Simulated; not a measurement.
# Cu(111) / 5 layers hBN / Cu(111): current against voltage

How does Cu(111) / 5 layers hBN / Cu(111) conduct as the bias rises, and where does the voltage fall?

Method: plane-wave DFT, PBE+D3(BJ), PAW files; relaxation of a short slab with its lowest layers held; PAW set soft_1, in the first sound run; inputs show where later runs differ.

## Step 1: The starting structure

The cell holds 18 atoms: 8 Cu, 5 N and 5 B. Cell: a = 2.556 Å, b = 2.556 Å, c = 47.243 Å, α = 90.0°, β = 90.0°, γ = 120.0°. It derives from BN and Cu. Vacuum lies along c.

Structure file:

```cif
data_structure
_symmetry_space_group_name_H-M 'P 1'
_symmetry_Int_Tables_number 1
_cell_length_a 2.5562
_cell_length_b 2.5562
_cell_length_c 47.2426
_cell_angle_alpha 90.000
_cell_angle_beta 90.000
_cell_angle_gamma 120.000
_cell_volume 267.33
loop_
_atom_site_label
_atom_site_type_symbol
_atom_site_fract_x
_atom_site_fract_y
_atom_site_fract_z
_atom_site_occupancy
Cu1 Cu 0.00000 0.00000 0.12700 1
Cu2 Cu 0.33333 0.66667 0.17118 1
Cu3 Cu 0.66667 0.33333 0.21536 1
Cu4 Cu 0.00000 0.00000 0.25954 1
N5 N 0.00000 0.00000 0.32727 1
B6 B 0.33333 0.66667 0.32727 1
N7 N 0.33333 0.66667 0.39776 1
B8 B 0.00000 0.00000 0.39776 1
N9 N 0.00000 0.00000 0.46825 1
B10 B 0.33333 0.66667 0.46825 1
N11 N 0.33333 0.66667 0.53874 1
B12 B 0.00000 0.00000 0.53874 1
N13 N 0.00000 0.00000 0.60922 1
B14 B 0.33333 0.66667 0.60922 1
Cu15 Cu 0.00000 0.00000 0.67696 1
Cu16 Cu 0.33333 0.66667 0.72114 1
Cu17 Cu 0.66667 0.33333 0.76532 1
Cu18 Cu 0.00000 0.00000 0.80949 1
```

## Step 2: Relaxing the junction's middle

The distances at the junction aren't known in advance. A short slab of four layers a side finds them cheaply; its lowest layers are held. D3(BJ) dispersion is added in case the barrier binds weakly; it also acts between the metal's atoms, where it tends to overbind.

input.yaml

```yaml
crystal:
  lattice:
    - [2.5561627297, 0.0, 0.0]
    - [-1.2780813649, 2.2137018601, 0.0]
    - [0.0, 0.0, 47.2425887747]
  atoms:
    - { symbol: Cu, position: [0.0, 0.0, 0.1270040477] }
    - { symbol: Cu, position: [0.3333333333, 0.6666666667, 0.1711823661] }
    - { symbol: Cu, position: [0.6666666667, 0.3333333333, 0.2153606845] }
    - { symbol: Cu, position: [0.0, 0.0, 0.2595390029] }
    - { symbol: "N", position: [0.0, 0.0, 0.3272744951] }
    - { symbol: B, position: [0.3333333333, 0.6666666667, 0.3272744951] }
    - { symbol: "N", position: [0.3333333333, 0.6666666667, 0.3977617416] }
    - { symbol: B, position: [0.0, 0.0, 0.3977617416] }
    - { symbol: "N", position: [0.0, 0.0, 0.4682489881] }
    - { symbol: B, position: [0.3333333333, 0.6666666667, 0.4682489881] }
    - { symbol: "N", position: [0.3333333333, 0.6666666667, 0.5387362346] }
    - { symbol: B, position: [0.0, 0.0, 0.5387362346] }
    - { symbol: "N", position: [0.0, 0.0, 0.6092234811] }
    - { symbol: B, position: [0.3333333333, 0.6666666667, 0.6092234811] }
    - { symbol: Cu, position: [0.0, 0.0, 0.6769589732] }
    - { symbol: Cu, position: [0.3333333333, 0.6666666667, 0.7211372916] }
    - { symbol: Cu, position: [0.6666666667, 0.3333333333, 0.76531561] }
    - { symbol: Cu, position: [0.0, 0.0, 0.8094939284] }
kpoints:
  mp_grid: { grid: [11, 11, 1] }
hamiltonian:
  xc: pbe
  dispersion: d3bj
  pseudopotentials: { kind: paw, paw: { folder: soft_1 } }
scf:
  occupations: { method: fermi_dirac, width: 0.1 }
relax:
  f_tol: 0.03
  max_steps: 80
  constraints: [{ sites: [0, 1] }]
output:
  write_potential: true
  write_density: true
  volumetric_format: npy
```

Command:

```sh
> dft run input.yaml --threads 4 --pin off --max-ram 15360MiB --backend cpu --events-out ev --progress --plain --runs-dir out
```

Numbers of over 12 decimals in the logs are rounded to 6 here.

Output:

```text
Engine: dft, aarch64-unknown-linux-gnu
Pseudopotentials: kind: paw
Pseudopotential: Cu, paw, valence charge 19, recommended cutoff 420 eV (normal), soft_1/Cu.paw
Pseudopotential: N, paw, valence charge 5, recommended cutoff 420 eV (normal), soft_1/N.paw
Pseudopotential: B, paw, valence charge 3, recommended cutoff 420 eV (normal), soft_1/B.paw
Functional definition: PBE
  parameter kappa = 0.804
  parameter beta = 0.066725
  exchange = pbe_x(kappa = kappa, mu = beta*pi^2/3)
  correlation = pbe_c(beta = beta)
Crystal: 18 atoms, lattice volume = 267.326 Å³
Basis set: ecut = 420 eV, 5347 PW (Γ), exchange–correlation on 36×36×640 points (8 copies of the dense FFT grid, shifted against one another)
Bands: 116, of which v1, the nominal top of the filled ones, is band 96 counted from 1 (95 counted from 0)
Symmetry: 6 space group operations
Space group: P3m1 (ITA 156), of the structure as read, at distance tolerance 6.4e-5 Å
k-points: 16 of 121 (time reversal used)
Non-local potential: Cu, projectors of the file, l = 0: 3, l = 1: 2, l = 2: 3, l = 3: 1
Non-local potential: N, projectors of the file, l = 0: 2, l = 1: 2, l = 2: 1
Non-local potential: B, projectors of the file, l = 0: 2, l = 1: 2, l = 2: 1
PAW form: soft (Blöchl's): semilocal exchange-correlation on the pseudo side does not see the compensation charge
PAW one-centre angular grid: Cu, 590 points (default); XC on 64 Gauss nodes
PAW one-centre angular grid: N, 110 points (default); XC on 64 Gauss nodes
PAW one-centre angular grid: B, 110 points (default); XC on 64 Gauss nodes
Initial wavefunctions: pseudopotential atomic-orbital guess
Functional: x = pbe(κ = 0.804, μ = 0.219515), c = pbe(β = 0.066725)
SCF iter   1: F=—  HF=-55731.639128 eV  |F-HF|=—  |Δ(HF+E_count)|=         —  Δρ=2.06e-1  dr2=2.13e2  ethr=3.10e-3  ⟨swp⟩=6.2  Hψ=7061  notcnv=0  defer=38
preconditioner: auto → LDOS  [metal: Δε(μ)=0.041 eV  Ē_g=9.250 eV  σ=0.100 eV  W_gap=0.10  n_scr=38 (ndim 8)  ℏωp=25.7 eV  f_vac=0.256  D(μ)=10.96/eV (n_scr^D=40)  β→1.0]
SCF iter   2: F=—  HF=-55762.484907 eV  |F-HF|=—  |Δ(HF+E_count)|=    3.08e1  Δρ=2.82e-1  dr2=6.09e2  ethr=3.10e-3  ⟨swp⟩=4.1  Hψ=5730  notcnv=0  defer=94  recentre
SCF iter   3: F=—  HF=-55719.603561 eV  |F-HF|=—  |Δ(HF+E_count)|=    4.29e1  Δρ=6.93e-2  dr2=9.87e0  ethr=3.10e-3  ⟨swp⟩=4.0  Hψ=4859  notcnv=0  defer=144
SCF iter   4: F=—  HF=-55719.195339 eV  |F-HF|=—  |Δ(HF+E_count)|=   4.08e-1  Δρ=1.01e-1  dr2=1.74e1  ethr=3.10e-3  ⟨swp⟩=3.2  Hψ=4000  notcnv=0  defer=128
SCF iter   5: F=—  HF=-55716.767027 eV  |F-HF|=—  |Δ(HF+E_count)|=    2.43e0  Δρ=2.07e-2  dr2=8.62e-1  ethr=3.10e-3  ⟨swp⟩=2.3  Hψ=2988  notcnv=0  defer=136
SCF iter   6: F=—  HF=-55716.633305 eV  |F-HF|=—  |Δ(HF+E_count)|=   1.34e-1  Δρ=6.25e-3  dr2=1.77e-1  ethr=4.49e-4  ⟨swp⟩=2.3  Hψ=3026  notcnv=0  defer=122
SCF iter   7: F=—  HF=-55716.631215 eV  |F-HF|=—  |Δ(HF+E_count)|=   2.09e-3  Δρ=1.87e-3  dr2=9.05e-2  ethr=9.23e-5  ⟨swp⟩=1.9  Hψ=2380  notcnv=0  defer=122
SCF iter   8: F=—  HF=-55716.624311 eV  |F-HF|=—  |Δ(HF+E_count)|=   6.90e-3  Δρ=1.04e-3  dr2=4.74e-2  ethr=4.71e-5  ⟨swp⟩=1.6  Hψ=2365  notcnv=0  defer=121
SCF iter   9: F=—  HF=-55716.620600 eV  |F-HF|=—  |Δ(HF+E_count)|=   3.71e-3  Δρ=1.52e-3  dr2=2.84e-2  ethr=2.47e-5  ⟨swp⟩=2.0  Hψ=2011  notcnv=0  defer=121
SCF iter  10: F=—  HF=-55716.617681 eV  |F-HF|=—  |Δ(HF+E_count)|=   2.92e-3  Δρ=1.29e-3  dr2=1.55e-2  ethr=1.48e-5  ⟨swp⟩=2.0  Hψ=2669  notcnv=0  defer=120
SCF iter  11: F=—  HF=-55716.615324 eV  |F-HF|=—  |Δ(HF+E_count)|=   2.36e-3  Δρ=8.04e-4  dr2=1.73e-3  ethr=8.08e-6  ⟨swp⟩=2.1  Hψ=2604  notcnv=0  defer=120
SCF iter  12: F=—  HF=-55716.615084 eV  |F-HF|=—  |Δ(HF+E_count)|=   2.40e-4  Δρ=2.42e-4  dr2=2.28e-4  ethr=9.01e-7  ⟨swp⟩=2.1  Hψ=2952  notcnv=0  defer=120
SCF iter  13: F=—  HF=-55716.615082 eV  |F-HF|=—  |Δ(HF+E_count)|=   1.83e-6  Δρ=1.24e-4  dr2=4.19e-5  ethr=1.19e-7  ⟨swp⟩=2.0  Hψ=2652  notcnv=0  defer=120
SCF iter  14: F=-55716.615077 eV  HF=-55716.615082 eV  |F-HF|=5.02e-6  |Δ(HF+E_count)|=   4.31e-7  Δρ=6.00e-5  dr2=1.22e-5  ethr=1.17e-8  ⟨swp⟩=11.3  Hψ=16670  notcnv=0
SCF 1 converged in 14 iterations: F = -55716.615077 eV  dr2 = 1.22e-5
  greatest PAW one-centre occupation: 1.000 electrons in one spin orbital (limit 2), on the Cu atom at site 0 (counted from 0), in its partial waves of l = 0
relax step   1: F+E_penalty+E_count = -55716.61507723 eV  Δ(F+E_penalty+E_count) = +0.000e0 eV  max|allowed force component| = 1.784e-1 eV/Å  Δτ_max = 0.0000 Å  (14 SCF iters, dr2 threshold 2.25e-5 eV, accepted)
Initial density: handed on by an earlier stage of this run
Initial wavefunctions: those handed on with the density
iter 1 solved again at ethr=6.03e-4 eV; its pass at ethr=3.10e-3 eV (dr2=1.16e0 eV) is discarded
SCF iter   1: F=—  HF=-55716.903361 eV  |F-HF|=—  |Δ(HF+E_count)|=         —  Δρ=2.11e-2  dr2=1.17e0  ethr=6.03e-4  ⟨swp⟩=1.1  Hψ=6953  notcnv=0  defer=99
preconditioner: auto → LDOS  [metal: Δε(μ)=0.030 eV  Ē_g=9.947 eV  σ=0.100 eV  W_gap=0.08  n_scr=38 (ndim 8)  ℏωp=25.7 eV  f_vac=0.310  D(μ)=2.76/eV (n_scr^D=20)  β→1.0]
SCF iter   2: F=—  HF=-55717.059455 eV  |F-HF|=—  |Δ(HF+E_count)|=   1.56e-1  Δρ=1.87e-2  dr2=1.58e0  ethr=6.03e-4  ⟨swp⟩=3.6  Hψ=5483  notcnv=0  defer=137
SCF iter   3: F=—  HF=-55716.679365 eV  |F-HF|=—  |Δ(HF+E_count)|=   3.80e-1  Δρ=1.17e-2  dr2=3.05e-1  ethr=6.03e-4  ⟨swp⟩=2.6  Hψ=3444  notcnv=0  defer=122
SCF iter   4: F=—  HF=-55716.640393 eV  |F-HF|=—  |Δ(HF+E_count)|=   3.90e-2  Δρ=2.84e-3  dr2=2.29e-2  ethr=1.59e-4  ⟨swp⟩=2.2  Hψ=3369  notcnv=0  defer=124
SCF iter   5: F=—  HF=-55716.638623 eV  |F-HF|=—  |Δ(HF+E_count)|=   1.77e-3  Δρ=9.20e-4  dr2=2.21e-3  ethr=1.19e-5  ⟨swp⟩=2.2  Hψ=2761  notcnv=0  defer=124
SCF iter   6: F=—  HF=-55716.638623 eV  |F-HF|=—  |Δ(HF+E_count)|=   8.01e-7  Δρ=6.94e-4  dr2=1.06e-3  ethr=1.15e-6  ⟨swp⟩=2.9  Hψ=2929  notcnv=0  defer=124
SCF iter   7: F=—  HF=-55716.638448 eV  |F-HF|=—  |Δ(HF+E_count)|=   1.74e-4  Δρ=1.41e-4  dr2=1.54e-4  ethr=5.51e-7  ⟨swp⟩=2.0  Hψ=2489  notcnv=0  defer=123
SCF iter   8: F=—  HF=-55716.638483 eV  |F-HF|=—  |Δ(HF+E_count)|=   3.43e-5  Δρ=1.04e-4  dr2=6.45e-5  ethr=8.00e-8  ⟨swp⟩=1.9  Hψ=2078  notcnv=0  defer=123
SCF iter   9: F=—  HF=-55716.638493 eV  |F-HF|=—  |Δ(HF+E_count)|=   1.03e-5  Δρ=3.53e-5  dr2=6.61e-6  ethr=3.36e-8  ⟨swp⟩=2.0  Hψ=2354  notcnv=0  defer=123
SCF iter  10: F=-55716.638493 eV  HF=-55716.638493 eV  |F-HF|=4.88e-7  |Δ(HF+E_count)|=   1.67e-7  Δρ=1.11e-5  dr2=5.48e-7  ethr=1.04e-9  ⟨swp⟩=10.5  Hψ=14114  notcnv=0
SCF 2 converged in 10 iterations: F = -55716.638493 eV  dr2 = 5.48e-7
[...]
relax step   7: F+E_penalty+E_count = -55716.65833390 eV  Δ(F+E_penalty+E_count) = -3.373e-3 eV  max|allowed force component| = 5.838e-2 eV/Å  Δτ_max = 0.1922 Å  (11 SCF iters, dr2 threshold 2.58e-6 eV, accepted)
[...]
relax step   8: F+E_penalty+E_count = -55716.66130227 eV  Δ(F+E_penalty+E_count) = -2.968e-3 eV  max|allowed force component| = 3.295e-2 eV/Å  Δτ_max = 0.1947 Å  (11 SCF iters, dr2 threshold 3.41e-6 eV, accepted)
iter 1 solved again at ethr=1.60e-3 eV; its pass at ethr=3.10e-3 eV (dr2=3.06e0 eV) is discarded
SCF iter   1: F=—  HF=-55717.111345 eV  |F-HF|=—  |Δ(HF+E_count)|=         —  Δρ=2.92e-2  dr2=3.08e0  ethr=1.60e-3  ⟨swp⟩=1.1  Hψ=6918  notcnv=0  defer=108
preconditioner: auto → LDOS  [metal: Δε(μ)=0.008 eV  Ē_g=9.953 eV  σ=0.100 eV  W_gap=0.02  n_scr=38 (ndim 8)  ℏωp=25.7 eV  f_vac=0.308  D(μ)=2.95/eV (n_scr^D=20)  β→1.0]
SCF iter   2: F=—  HF=-55717.241180 eV  |F-HF|=—  |Δ(HF+E_count)|=   1.30e-1  Δρ=3.28e-2  dr2=2.64e0  ethr=1.60e-3  ⟨swp⟩=3.4  Hψ=3734  notcnv=0  defer=111
SCF iter   3: F=—  HF=-55716.815846 eV  |F-HF|=—  |Δ(HF+E_count)|=   4.25e-1  Δρ=2.22e-2  dr2=1.43e0  ethr=1.38e-3  ⟨swp⟩=2.1  Hψ=3478  notcnv=0  defer=133
SCF iter   4: F=—  HF=-55716.677471 eV  |F-HF|=—  |Δ(HF+E_count)|=   1.38e-1  Δρ=6.73e-3  dr2=1.44e-1  ethr=7.45e-4  ⟨swp⟩=2.0  Hψ=2905  notcnv=0  defer=129
SCF iter   5: F=—  HF=-55716.663002 eV  |F-HF|=—  |Δ(HF+E_count)|=   1.45e-2  Δρ=2.07e-3  dr2=1.41e-2  ethr=7.53e-5  ⟨swp⟩=2.0  Hψ=2571  notcnv=0  defer=129
SCF iter   6: F=—  HF=-55716.661558 eV  |F-HF|=—  |Δ(HF+E_count)|=   1.44e-3  Δρ=9.04e-4  dr2=5.28e-3  ethr=7.37e-6  ⟨swp⟩=2.0  Hψ=3258  notcnv=0  defer=127
SCF iter   7: F=—  HF=-55716.661743 eV  |F-HF|=—  |Δ(HF+E_count)|=   1.84e-4  Δρ=4.12e-4  dr2=2.29e-3  ethr=2.75e-6  ⟨swp⟩=2.0  Hψ=2310  notcnv=0  defer=127
SCF iter   8: F=—  HF=-55716.661793 eV  |F-HF|=—  |Δ(HF+E_count)|=   5.07e-5  Δρ=2.74e-4  dr2=1.05e-3  ethr=1.19e-6  ⟨swp⟩=1.6  Hψ=1843  notcnv=0  defer=127
SCF iter   9: F=—  HF=-55716.661779 eV  |F-HF|=—  |Δ(HF+E_count)|=   1.46e-5  Δρ=9.25e-5  dr2=4.68e-5  ethr=5.48e-7  ⟨swp⟩=1.8  Hψ=1887  notcnv=0  defer=127
SCF iter  10: F=—  HF=-55716.661680 eV  |F-HF|=—  |Δ(HF+E_count)|=   9.83e-5  Δρ=5.49e-5  dr2=7.32e-6  ethr=2.44e-8  ⟨swp⟩=2.0  Hψ=2585  notcnv=0  defer=127
SCF iter  11: F=—  HF=-55716.661684 eV  |F-HF|=—  |Δ(HF+E_count)|=   3.45e-6  Δρ=2.08e-5  dr2=7.13e-7  ethr=3.81e-9  ⟨swp⟩=2.1  Hψ=2883  notcnv=0  defer=127
SCF iter  12: F=—  HF=-55716.661685 eV  |F-HF|=—  |Δ(HF+E_count)|=   9.98e-7  Δρ=7.77e-6  dr2=1.05e-7  ethr=3.71e-10  ⟨swp⟩=2.8  Hψ=3361  notcnv=0  defer=127
SCF iter  13: F=-55716.661685 eV  HF=-55716.661685 eV  |F-HF|=3.06e-7  |Δ(HF+E_count)|=   2.97e-7  Δρ=2.06e-6  dr2=1.29e-8  ethr=5.21e-11  ⟨swp⟩=9.4  Hψ=11914  notcnv=0
SCF 9 converged in 13 iterations: F = -55716.661685 eV  dr2 = 1.29e-8
relax step   9: F+E_penalty+E_count = -55716.66168539 eV  Δ(F+E_penalty+E_count) = -3.831e-4 eV  max|allowed force component| = 1.877e-2 eV/Å  Δτ_max = 0.1948 Å  (13 SCF iters, accepted)
NSCF: frozen V_eff on 16 k-points
the band table was solved once a step of the walk had ended and its energy, with any forces and stress, was formed, with the checks that follow a solve (9497 applications of the Hamiltonian). They found nothing against the state; the energy, forces and stress were not computed again (output.eigenvalues in the input reference)
WARN: The output density's exchange-correlation potential varies sharply where the density is thin. Do not read a vacuum level from v_tot or v_xc, or from such a field of the output density. On a cell that repeats whose density bears no net charge and no dipole along the vacuum's axis use v_es (v_loc + v_h of the components); under efield.dipole_correction with no amplitude use v_es + v_field, which holds any externa [...]
SCF converged after 13 iterations
Free energy (F): -55716.661685 eV
Harris-Foulkes:  -55716.661685 eV  (|F-HF|=3.06e-7)
Internal energy: -55716.573719 eV  (E = F + TS)
E sigma→0 (E₀):  -55716.617702 eV
Entropy (-TS):   -0.087967 eV (-4.887 meV/atom)
Fermi energy:    6.774448 eV
--- Per-component energies (eV) ---
  E_band       = -4478.129145
  E_kinetic    = 2986.196773
  E_local      = -301746.004149  (includes V_loc(G=0)·N_el)
  E_nonlocal   = 7344.716657
  E_hartree    = 147137.694474
  E_xc         = -1005.193201
  E_vxc        = -1271.075678  (∫ρ·V_xc dr)
  E_paw        = -15563.507911  (= ΣΔE_a)
  E_vpaw       = -6067.384344  (= ΣTr[D̂ρ^β])
  E_aug_tail   = 0.012498  (compensation charges beyond the density's cutoff)
  E_ewald      = 105134.736972
  E_disp       = -5.225832  (pairwise vdW)
  E_smearing   = -0.087967  (= −TS)
  E_closure    = -0.000000  (closes the sum)
  Σ components = -55716.661685   (vs F -55716.661685, Δ=0.00e0)
--- Forces (eV/Å), atoms counted from 1 ---
  atom   1  Cu     0.00000000     0.00000000     0.17440428
  atom   2  Cu    -0.00000000     0.00000000    -0.16996542
  atom   3  Cu     0.00000000    -0.00000000     0.00256491
  atom   4  Cu    -0.00000000     0.00000000    -0.01217478
  atom   5  N      0.00000000    -0.00000000    -0.00536605
  atom   6  B     -0.00000000     0.00000000     0.01642992
  atom   7  N     -0.00000000     0.00000000    -0.00744523
  atom   8  B      0.00000000    -0.00000000    -0.00883434
  atom   9  N      0.00000000    -0.00000000     0.00877461
  atom  10  B     -0.00000000     0.00000000     0.00278147
  atom  11  N     -0.00000000     0.00000000     0.00539061
  atom  12  B      0.00000000    -0.00000000    -0.00008778
  atom  13  N      0.00000000    -0.00000000    -0.00513750
  atom  14  B     -0.00000000     0.00000000    -0.00932057
  atom  15  Cu     0.00000000    -0.00000000     0.01877087
  atom  16  Cu    -0.00000000     0.00000000    -0.00578777
  atom  17  Cu     0.00000000    -0.00000000    -0.00211835
  atom  18  Cu    -0.00000000    -0.00000000    -0.00277194
  max |Σ_I F_I| component: 1.07e-4 eV/Å
--- Band table (eV; the first three rows and the last of 16) ---
  k-point 0: bands = [... 92 lower, 5.0712, 5.0712, 5.2449, 5.2449, 5.2574, 5.2574, 5.8023, 5.8072, ... 16 higher]
  k-point 1: bands = [... 92 lower, 5.0580, 5.0700, 5.1026, 5.1127, 5.2479, 5.2588, 6.2587, 6.2648, ... 16 higher]
  k-point 2: bands = [... 92 lower, 5.0546, 5.0656, 5.2555, 5.2627, 5.4348, 5.4418, 7.0730, 7.0858, ... 16 higher]
  k-point 15: bands = [... 92 lower, 8.5993, 8.6034, 8.9051, 8.9726, 9.1965, 9.2964, 9.3427, 9.6666, ... 16 higher]
--- Relaxed structure (9 steps of the walk, 9 accepted, 0 SCFs on fresh bases) ---
  F+E_penalty+E_count = -55716.66168539 eV   max|allowed force component| = 1.877e-2 eV/Å
  atoms:
    - { symbol: Cu, position: [-8.223874256362971e-18, -2.158766992093331e-17, 0.1270040477] }
    - { symbol: Cu, position: [0.333333, 0.666667, 0.1711823661] }
    - { symbol: Cu, position: [0.666667, 0.333333, 0.214386] }
    - { symbol: Cu, position: [-1.1510592770467561e-17, -2.32310291779856e-17, 0.257458] }
    - { symbol: N, position: [-2.171093777530516e-17, -2.8331201680404274e-17, 0.318736] }
    - { symbol: B, position: [0.333333, 0.666667, 0.318352] }
    - { symbol: N, position: [0.333333, 0.666667, 0.388677] }
    - { symbol: B, position: [-2.2572617275168072e-17, -2.8762041430335994e-17, 0.388678] }
    - { symbol: N, position: [-2.4277831914565247e-17, -2.961464875003434e-17, 0.458085] }
    - { symbol: B, position: [0.333333, 0.666667, 0.458086] }
    - { symbol: N, position: [0.333333, 0.666667, 0.528251] }
    - { symbol: B, position: [-2.4773438880614236e-17, -2.986245223305906e-17, 0.528259] }
    - { symbol: N, position: [-2.55601404380395e-17, -3.025580301177148e-17, 0.598248] }
    - { symbol: B, position: [0.333333, 0.666667, 0.598618] }
    - { symbol: Cu, position: [-3.565601930954226e-17, -3.5303742447522945e-17, 0.659592] }
    - { symbol: Cu, position: [0.333333, 0.666667, 0.702684] }
    - { symbol: Cu, position: [0.666667, 0.333333, 0.745928] }
    - { symbol: Cu, position: [-4.028252030487895e-17, -3.7616992945191286e-17, 0.789198] }
```

Run time: 3.7 min. Hardware: 4 threads of Arm Neoverse V1, shared host; peak memory 1.1 GiB; 14 min of CPU time.

Relaxation path:

| step | energy less that of the first step (eV) | largest force component (eV/Å) |
| --- | --- | --- |
| 1 | 0.0000 | 0.1784 |
| 2 | -0.0234 | 0.1440 |
| 3 | -0.0353 | 0.0530 |
| 4 | -0.0369 | 0.0181 |
| 5 | -0.0379 | 0.0266 |
| 6 | -0.0399 | 0.0508 |
| 7 | -0.0433 | 0.0584 |
| 8 | -0.0462 | 0.0330 |
| 9 | -0.0466 | 0.0188 |

Forces are held to the 6 operations that the run works with; a distortion that breaks them can't arise in this run.

The atoms that moved most (Å):

| atom | dx | dy | dz | length |
| --- | --- | --- | --- | --- |
| Cu18 | 0.000 | 0.000 | -0.959 | 0.959 |
| Cu17 | 0.000 | 0.000 | -0.916 | 0.916 |
| Cu16 | 0.000 | 0.000 | -0.872 | 0.872 |
| Cu15 | 0.000 | 0.000 | -0.820 | 0.820 |
| N13 | 0.000 | 0.000 | -0.519 | 0.519 |
| B14 | 0.000 | 0.000 | -0.501 | 0.501 |
| N11 | 0.000 | 0.000 | -0.495 | 0.495 |
| B12 | 0.000 | 0.000 | -0.495 | 0.495 |

This step gave:

* free energy: -55716.6617 eV
* energy at zero smearing: -55716.6177 eV
* Fermi energy: 6.774 eV

The largest force component on a free atom ends at 0.019 eV/Å, under the tolerance of 0.03, after 9 steps.

[end of part 1 of 2]

[Logs are printed without paths, hosts, clocks, repeated set-up lines and the standing remarks that a program may print on its own settings, such as how far it seeks lower states.]

[Hosts, paths, dates, database ids (printed as entryN), source tags and the programs' standing remarks are cut or masked in the printed files.]
